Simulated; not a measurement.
# Calculated records

```cif
data_p
_symmetry_space_group_name_H-M 'P 1'
_symmetry_Int_Tables_number 1
_cell_length_a 3.2536
_cell_length_b 3.2536
_cell_length_c 32.4458
_cell_angle_alpha 90.000
_cell_angle_beta 90.000
_cell_angle_gamma 120.000
_cell_volume 297.45
loop_
_atom_site_label
_atom_site_type_symbol
_atom_site_fract_x
_atom_site_fract_y
_atom_site_fract_z
_atom_site_occupancy
P1 P 0.66667 0.33333 0.48080 1
P2 P 0.33333 0.66667 0.51920 1
_calc_subject 'The blue phosphorene monolayer under a gate'
_calc_method 'plane-wave DFT, PBE-D3(BJ), built-in PAW (and 2 further levels or steps)'
_calc_program 'unnamed code'
_calc_settings_of_one_run 'cutoff 420 eV, 90×90×1 k-mesh, Fermi-Dirac occupations, smearing width 0.02585 eV, 1 layers, stack blue phosphorene monolayer, gates one, above, added electrons 0, distance from the layer to a gate 4 Å'
_calc_cost '13 runs, 11 min in all on 4 threads of Arm Neoverse V1, shared host (the runs of this entry)'
_calc_notes 'The program’s warnings: xc potential rough in thin density.'
_calc_gap_with_uncharged_gates '1.97 eV'
_calc_gate_voltage_at_6x1e13_holes_per_cm2 '-4.06 V'
_calc_fermi_level_shift_at_6x1e13_holes_per_cm2 '-0.98 eV'
_calc_gate_voltage_at_6x1e13_electrons_per_cm2 '+4.11 V'
_calc_fermi_level_shift_at_6x1e13_electrons_per_cm2 '+1.04 eV'
_calc_total_capacitance_near_4x1e13_holes_per_cm2 '3.08 µF/cm²'
_calc_mean_quantum_capacitance_near_4x1e13_electrons_per_cm2 '98 µF/cm²'
```

[Logs are printed without paths, hosts, clocks, repeated set-up lines and the standing remarks that a program may print on its own settings, such as how far it seeks lower states.]

[Hosts, paths, dates, database ids (printed as entryN), source tags and the programs' standing remarks are cut or masked in the printed files.]

[Maps of the electrostatic potential energy from the program leave out the sawtooth potential of an applied field or a dipole correction, so their vacuum need not be flat; planar profiles and work functions include it.]
